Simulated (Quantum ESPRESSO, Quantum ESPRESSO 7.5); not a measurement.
# ordered Ga(1-x)Al(x)N in the cubic cell, stepped through the share x of Al

Wanted: a table for ordered Ga(1-x)Al(x)N in the cubic cell against the share x of Al, and what can be fitted to it.

Program: Quantum ESPRESSO 7.5. Level of theory: plane-wave DFT, PBE, GBRV ultrasoft pseudopotentials. Results are calculated unless marked as measured.

**1. The structure**

The structure is cubic, space group F-43m (No. 216). The conventional cell has a = 4.550 Å, b = 4.550 Å, c = 4.550 Å, α = 90.00°, β = 90.00°, γ = 90.00°. Ga has 4 N at 1.97 Å nearest. Nearest to N lie 4 Ga at 1.97 Å. Farther neighbours and most contacts between anions are not listed.

Structure file:

```cif
data_structure
_symmetry_space_group_name_H-M 'F-43m'
_symmetry_Int_Tables_number 216
_cell_length_a 4.5500
_cell_length_b 4.5500
_cell_length_c 4.5500
_cell_angle_alpha 90.000
_cell_angle_beta 90.000
_cell_angle_gamma 90.000
_cell_volume 94.20
loop_
_atom_site_label
_atom_site_type_symbol
_atom_site_symmetry_multiplicity
_atom_site_Wyckoff_symbol
_atom_site_fract_x
_atom_site_fract_y
_atom_site_fract_z
_atom_site_occupancy
Ga1 Ga 4 a 0.00000 0.00000 0.00000 1
N1 N 4 c 0.25000 0.75000 0.75000 1
```

Set-up: Conventional cubic cells; the three axes and the atoms relax, the angles stay right. pwcond (ikind = 0) gives the complex bands along [001] at three points across. Fixed occupations.

**2. Variable-cell relaxation, 0**

What the set-up leaves free in this member is relaxed.

File m0.relax.in:

```
&control
  prefix = 'm0.relax'
  outdir = './out'
  pseudo_dir = './pseudo'
  nstep = 60
  forc_conv_thr = 0.0004
  calculation = 'vc-relax'
/
&system
  ibrav = 0
  nat = 8
  ntyp = 2
  ecutwfc = 50
  ecutrho = 250
  occupations = 'fixed'
/
&electrons
  conv_thr = 1e-10
  mixing_beta = 0.6
  electron_maxstep = 120
/
&ions
/
&cell
  cell_dofree = 'xyz'
  press_conv_thr = 0.3
/
ATOMIC_SPECIES
  Ga  69.7230  ga_pbe_v1.4.uspp.F.UPF
  N   14.0070  n_pbe_v1.2.uspp.F.UPF
CELL_PARAMETERS angstrom
  4.55000000000000 0.00000000000000 0.00000000000000
  0.00000000000000 4.55000000000000 0.00000000000000
  0.00000000000000 0.00000000000000 4.55000000000000
ATOMIC_POSITIONS crystal
  Ga  0.000000000000 0.000000000000 0.000000000000
  Ga  0.500000000000 0.500000000000 0.000000000000
  Ga  0.500000000000 0.000000000000 0.500000000000
  Ga  0.000000000000 0.500000000000 0.500000000000
  N   0.250000000000 0.250000000000 0.250000000000
  N   0.750000000000 0.750000000000 0.250000000000
  N   0.750000000000 0.250000000000 0.750000000000
  N   0.250000000000 0.750000000000 0.750000000000
K_POINTS automatic
  4 4 4 0 0 0
```

The run is started by

```console
$ OMP_NUM_THREADS=1 mpirun -n 4 pw.x -nk 4 -in m0.relax.in > m0.relax.out
```

The program printed:

```text
Program PWSCF v.7.5 starts
[citation notice left out]

     Parallel version (MPI & OpenMP), running on       4 processor cores
     Number of MPI processes:                 4
     Threads/MPI process:                     1

     MPI processes distributed on     1 nodes
[...]
Current dimensions of program PWSCF are:
     Max number of different atomic species (ntypx) = 10
     Max number of k-points (npk) =  40000
     Max angular momentum in pseudopotentials (lmaxx) =  4
     Found identity + ( -0.5000 -0.5000  0.0000) symmetry
     This is a supercell, fractional translations are disabled
     Message from routine setup:
     using ibrav=0 with symmetry is DISCOURAGED, use correct ibrav instead

     K-points division:     npool     =       4
     Subspace diagonalization in iterative solution of the eigenvalue problem:
     a serial algorithm will be used

     G-vector sticks info
     --------------------
     sticks:   dense  smooth     PW     G-vecs:    dense   smooth      PW
     Sum        1481    1185    349                42499    30551    4945

     Using Slab Decomposition

     bravais-lattice index     =            0
     lattice parameter (alat)  =       8.5983  a.u.
     unit-cell volume          =     635.6686 (a.u.)^3
     number of atoms/cell      =            8
     number of atomic types    =            2
     number of electrons       =        96.00
     number of Kohn-Sham states=           48
     kinetic-energy cutoff     =      50.0000  Ry
     charge density cutoff     =     250.0000  Ry
     scf convergence threshold =      1.0E-10
     mixing beta               =       0.6000
     number of iterations used =            8  plain     mixing
     energy convergence thresh.=      1.0E-04
     force convergence thresh. =      4.0E-04
     press convergence thresh. =      3.0E-01
     Exchange-correlation= SLA  PW   PBE  PBE
                           (   1   4   3   4   0   0   0)
     nstep                     =           60

     celldm(1)=   8.598254  celldm(2)=   0.000000  celldm(3)=   0.000000
     celldm(4)=   0.000000  celldm(5)=   0.000000  celldm(6)=   0.000000

     crystal axes: (cart. coord. in units of alat)
               a(1) = (   1.000000   0.000000   0.000000 )
               a(2) = (   0.000000   1.000000   0.000000 )
               a(3) = (   0.000000   0.000000   1.000000 )

     reciprocal axes: (cart. coord. in units 2 pi/alat)
               b(1) = (  1.000000  0.000000  0.000000 )
               b(2) = (  0.000000  1.000000  0.000000 )
               b(3) = (  0.000000  0.000000  1.000000 )

     PseudoPot. # 1 for Ga read from file:
     ./pseudo/ga_pbe_v1.4.uspp.F.UPF
     Pseudo is Ultrasoft + core correction, Zval = 19.0
     Generated by new atomic code, or converted to UPF format
     Using radial grid of  871 points,  6 beta functions with:
                l(1) =   0
                l(2) =   0
                l(3) =   1
                l(4) =   1
                l(5) =   2
                l(6) =   2
     Q(r) pseudized with  8 coefficients,  rinner =    1.250   1.250   1.250
                                                       1.250   1.250

     PseudoPot. # 2 for N  read from file:
     ./pseudo/n_pbe_v1.2.uspp.F.UPF
     Pseudo is Ultrasoft + core correction, Zval =  5.0
     Generated by new atomic code, or converted to UPF format
     Using radial grid of  729 points,  4 beta functions with:
                l(1) =   0
                l(2) =   0
                l(3) =   1
                l(4) =   1
     Q(r) pseudized with  8 coefficients,  rinner =    0.900   0.900   0.900

     atomic species   valence    mass     pseudopotential
     Ga               19.00    69.72300     Ga( 1.00)
     N                 5.00    14.00700     N ( 1.00)

     24 Sym. Ops. (no inversion) found

   Cartesian axes

     site n.     atom                  positions (alat units)
         1        Ga     tau(   1) = (   0.0000000   0.0000000   0.0000000  )
         2        Ga     tau(   2) = (   0.5000000   0.5000000   0.0000000  )
         3        Ga     tau(   3) = (   0.5000000   0.0000000   0.5000000  )
         4        Ga     tau(   4) = (   0.0000000   0.5000000   0.5000000  )
         5        N      tau(   5) = (   0.2500000   0.2500000   0.2500000  )
         6        N      tau(   6) = (   0.7500000   0.7500000   0.2500000  )
         7        N      tau(   7) = (   0.7500000   0.2500000   0.7500000  )
         8        N      tau(   8) = (   0.2500000   0.7500000   0.7500000  )

     number of k points=    10
                       cart. coord. in units 2pi/alat
        k(    1) = (   0.0000000   0.0000000   0.0000000), wk =   0.0312500
        k(    2) = (   0.0000000   0.0000000   0.2500000), wk =   0.1875000
        k(    3) = (   0.0000000   0.0000000  -0.5000000), wk =   0.0937500
        k(    4) = (   0.0000000   0.2500000   0.2500000), wk =   0.3750000
        k(    5) = (   0.0000000   0.2500000  -0.5000000), wk =   0.3750000
        k(    6) = (   0.0000000  -0.5000000  -0.5000000), wk =   0.0937500
        k(    7) = (   0.2500000   0.2500000   0.2500000), wk =   0.2500000
        k(    8) = (   0.2500000   0.2500000  -0.5000000), wk =   0.3750000
        k(    9) = (   0.2500000  -0.5000000  -0.5000000), wk =   0.1875000
        k(   10) = (  -0.5000000  -0.5000000  -0.5000000), wk =   0.0312500

     Dense  grid:    42499 G-vectors     FFT dimensions: (  45,  45,  45)

     Smooth grid:    30551 G-vectors     FFT dimensions: (  40,  40,  40)

     Estimated max dynamical RAM per process >      80.18 MB

     Estimated total dynamical RAM >     289.60 MB

     Initial potential from superposition of free atoms

     starting charge      92.0000, renormalised to      96.0000
     Starting wfcs are   64 randomized atomic wfcs

     total cpu time spent up to now is        1.1 secs

     per-process dynamical memory:    50.5 Mb

     Self-consistent Calculation

     iteration #  1     ecut=    50.00 Ry     beta= 0.60
     Davidson diagonalization with overlap
     ethr =  1.00E-02,  avg # of iterations =  2.5

     total cpu time spent up to now is        2.1 secs

     total energy              =   -1731.71664677 Ry
     estimated scf accuracy    <      19.81610218 Ry

     iteration #  2     ecut=    50.00 Ry     beta= 0.60
[...]
total energy              =   -1740.70335410 Ry
     estimated scf accuracy    <      11.08023663 Ry

     iteration #  3     ecut=    50.00 Ry     beta= 0.60
[...]
total energy              =   -1742.14124557 Ry
[...]
l(3) =   1
                l(4) =   1
     Q(r) pseudized with  8 coefficients,  rinner =    0.900   0.900   0.900

     atomic species   valence    mass     pseudopotential
     Ga               19.00    69.72300     Ga( 1.00)
     N                 5.00    14.00700     N ( 1.00)

     24 Sym. Ops. (no inversion) found

   Cartesian axes

     site n.     atom                  positions (alat units)
         1        Ga     tau(   1) = (   0.0000000   0.0000000   0.0000000  )
         2        Ga     tau(   2) = (   0.4998580   0.4998580   0.0000000  )
         3        Ga     tau(   3) = (   0.4998580   0.0000000   0.4998580  )
         4        Ga     tau(   4) = (   0.0000000   0.4998580   0.4998580  )
         5        N      tau(   5) = (   0.2499290   0.2499290   0.2499290  )
         6        N      tau(   6) = (   0.7497870   0.7497870   0.2499290  )
         7        N      tau(   7) = (   0.7497870   0.2499290   0.7497870  )
         8        N      tau(   8) = (   0.2499290   0.7497870   0.7497870  )

     number of k points=    10
                       cart. coord. in units 2pi/alat
        k(    1) = (   0.0000000   0.0000000   0.0000000), wk =   0.0312500
        k(    2) = (   0.0000000   0.0000000   0.2500710), wk =   0.1875000
        k(    3) = (   0.0000000   0.0000000  -0.5001420), wk =   0.0937500
        k(    4) = (   0.0000000   0.2500710   0.2500710), wk =   0.3750000
        k(    5) = (   0.0000000   0.2500710  -0.5001420), wk =   0.3750000
        k(    6) = (   0.0000000  -0.5001420  -0.5001420), wk =   0.0937500
        k(    7) = (   0.2500710   0.2500710   0.2500710), wk =   0.2500000
        k(    8) = (   0.2500710   0.2500710  -0.5001420), wk =   0.3750000
        k(    9) = (   0.2500710  -0.5001420  -0.5001420), wk =   0.1875000
        k(   10) = (  -0.5001420  -0.5001420  -0.5001420), wk =   0.0312500

     Dense  grid:    42379 G-vectors     FFT dimensions: (  45,  45,  45)

     Smooth grid:    30551 G-vectors     FFT dimensions: (  40,  40,  40)

     Estimated max dynamical RAM per process >      80.67 MB

     Estimated total dynamical RAM >     291.64 MB

     Initial potential from superposition of free atoms

     starting charge      92.0000, renormalised to      96.0000
     Starting wfcs are   64 randomized atomic wfcs

     total cpu time spent up to now is       24.2 secs

     per-process dynamical memory:    69.8 Mb

     Self-consistent Calculation

     iteration #  1     ecut=    50.00 Ry     beta= 0.60
     Davidson diagonalization with overlap
     ethr =  1.00E-06,  avg # of iterations = 11.9

     total cpu time spent up to now is       27.4 secs

     total energy              =   -1729.51189414 Ry
     estimated scf accuracy    <      22.65352743 Ry

[...]
iteration # 14     ecut=    50.00 Ry     beta= 0.60
[...]
End of self-consistent calculation

          k = 0.0000 0.0000 0.0000 (  3791 PWs)   bands (ev):

   -82.3332 -82.3332 -82.3332 -82.3325 -82.3325 -82.3325 -82.3325 -82.3325
   -82.3325 -82.3321 -82.3321 -82.3321  -5.3142  -4.3348  -4.3348  -4.3348
    -3.0136  -3.0136  -3.0136  -2.9305  -2.9305  -2.9305  -2.7330  -2.7330
    -2.7330  -2.7330  -2.7330  -2.7330  -2.7186  -2.7186  -2.6472  -2.6472
    -2.6472  -1.0428  -1.0428  -1.0428   4.3665   4.3665   4.3665   7.7755
     7.7755   7.7755   7.7755   7.7755   7.7755  10.3833  10.3833  10.3833

          k = 0.0000 0.0000 0.2501 (  3811 PWs)   bands (ev):

   -82.3331 -82.3331 -82.3329 -82.3327 -82.3327 -82.3326 -82.3326 -82.3325
   -82.3325 -82.3322 -82.3322 -82.3321  -5.1030  -4.3959  -4.3330  -4.3330
    -2.9766  -2.9766  -2.9495  -2.9039  -2.9039  -2.9034  -2.7964  -2.7964
    -2.7785  -2.7785  -2.7304  -2.7295  -2.7295  -2.7082  -2.6677  -2.6677
    -2.6577  -1.6509  -0.9111  -0.9111   4.5442   4.5442   5.2353   7.2903
     7.2903   7.3098   7.3098   8.1007   8.1007   8.8852   9.9234   9.9234

          k = 0.0000 0.0000-0.5001 (  3804 PWs)   bands (ev):

   -82.3329 -82.3329 -82.3328 -82.3328 -82.3326 -82.3326 -82.3325 -82.3325
   -82.3323 -82.3323 -82.3323 -82.3323  -4.6644  -4.6644  -4.3312  -4.3312
    -2.8818  -2.8818  -2.8818  -2.8818  -2.8731  -2.8731  -2.8534  -2.8534
    -2.8523  -2.8523  -2.7108  -2.7108  -2.7076  -2.7076  -2.6829  -2.6829
    -2.5054  -2.5054  -0.7825  -0.7825   4.7817   4.7817   6.8135   6.8135
     6.8796   6.8796   6.9709   6.9709   8.9484   8.9484   8.9484   8.9484

          k = 0.0000 0.2501 0.2501 (  3784 PWs)   bands (ev):

   -82.3330 -82.3329 -82.3329 -82.3327 -82.3325 -82.3325 -82.3325 -82.3325
   -82.3324 -82.3324 -82.3323 -82.3320  -4.9337  -4.3868  -4.3868  -4.3425
    -2.9716  -2.9613  -2.9031  -2.8836  -2.8836  -2.8400  -2.8400  -2.8176
    -2.7767  -2.7750  -2.7668  -2.7668  -2.7335  -2.6902  -2.6823  -2.6692
    -2.6692  -1.4361  -1.4361  -0.8965   4.6221   5.0480   5.0480   6.2785
     7.4835   7.4835   7.7066   8.0669   8.0669   8.2867   9.3948  10.1821

          k = 0.0000 0.2501-0.5001 (  3782 PWs)   bands (ev):

   -82.3329 -82.3329 -82.3327 -82.3327 -82.3327 -82.3327 -82.3323 -82.3323
   -82.3323 -82.3323 -82.3322 -82.3322  -4.5971  -4.5971  -4.3649  -4.3649
    -2.9162  -2.9162  -2.9004  -2.9004  -2.8986  -2.8986  -2.8378  -2.8378
    -2.7897  -2.7897  -2.7379  -2.7379  -2.7065  -2.7065  -2.6916  -2.6916
    -2.2852  -2.2852  -1.0561  -1.0561   4.7231   4.7231   6.2039   6.2039
     6.4908   6.4908   8.2780   8.2780   8.3350   8.3350   9.3659   9.3659

          k = 0.0000-0.5001-0.5001 (  3836 PWs)   bands (ev):

   -82.3329 -82.3329 -82.3329 -82.3329 -82.3326 -82.3326 -82.3326 -82.3326
   -82.3323 -82.3323 -82.3323 -82.3323  -4.4643  -4.4643  -4.4643  -4.4643
    -2.9216  -2.9216  -2.9216  -2.9216  -2.8760  -2.8760  -2.8760  -2.8760
    -2.7314  -2.7314  -2.7314  -2.7314  -2.7253  -2.7253  -2.7253  -2.7253
    -1.7059  -1.7059  -1.7059  -1.7059   5.1579   5.1579   5.1579   5.1579
     7.2191   7.2191   7.2191   7.2191   9.3905   9.3905   9.3905   9.3905

[...]
highest occupied level (ev):    10.3833

!    total energy              =   -1742.20162958 Ry
     estimated scf accuracy    <          2.5E-11 Ry

     The total energy is the sum of the following terms:
     one-electron contribution =   -1362.50241095 Ry
     hartree contribution      =     730.91918379 Ry
     xc contribution           =    -216.17137217 Ry
     ewald contribution        =    -894.44703025 Ry

     convergence has been achieved in  14 iterations

     Forces acting on atoms (cartesian axes, Ry/au):

     atom    1 type  1   force =     0.00000000    0.00000000    0.00000000
     atom    2 type  1   force =     0.00000000    0.00000000    0.00000000
     atom    3 type  1   force =     0.00000000    0.00000000    0.00000000
     atom    4 type  1   force =     0.00000000    0.00000000    0.00000000
     atom    5 type  2   force =     0.00000005    0.00000005    0.00000005
     atom    6 type  2   force =    -0.00000005   -0.00000005    0.00000005
     atom    7 type  2   force =    -0.00000005    0.00000005   -0.00000005
     atom    8 type  2   force =     0.00000005   -0.00000005   -0.00000005

     Total force =     0.000000     Total SCF correction =     0.000000
     SCF correction compared to forces is large: reduce conv_thr to get better values

     Computing stress (Cartesian axis) and pressure

          total   stress  (Ry/bohr**3)                   (kbar)     P=       -0.25
  -0.00000168   0.00000000   0.00000000           -0.25        0.00        0.00
   0.00000000  -0.00000168   0.00000000            0.00       -0.25        0.00
   0.00000000   0.00000000  -0.00000168            0.00        0.00       -0.25

[...]
=------------------------------------------------------------------------------=
   JOB DONE.
=------------------------------------------------------------------------------=
```

Run time: 43 s. Hardware: 4 MPI ranks of Arm Neoverse V1, shared host; peak memory 0.45 GiB; 2.9 min of CPU time.

Little changed from the start: no atom moved by 0.005 Å and no cell edge by 0.1 %.

 The last row is no step: it is a fresh SCF in the final cell with a new plane-wave basis, +0 meV from the row before.

Numbers from this step:

| Property | Result |
| --- | --- |
| free energy | -23703.8607 eV |
| valence top, on the run's zero | 10.38 eV |

(Part 1 of 7 ends here.)

[Logs are printed without paths, hosts, clocks, repeated set-up lines and the standing remarks that a program may print on its own settings, such as how far it seeks lower states.]

[Hosts, paths, dates, database ids (printed as entryN), source tags and the programs' standing remarks are cut or masked in the printed files.]

[Maps of the electrostatic potential energy from the unnamed code leave out the sawtooth potential of an applied field or a dipole correction, so their vacuum need not be flat; planar profiles and work functions include it.]
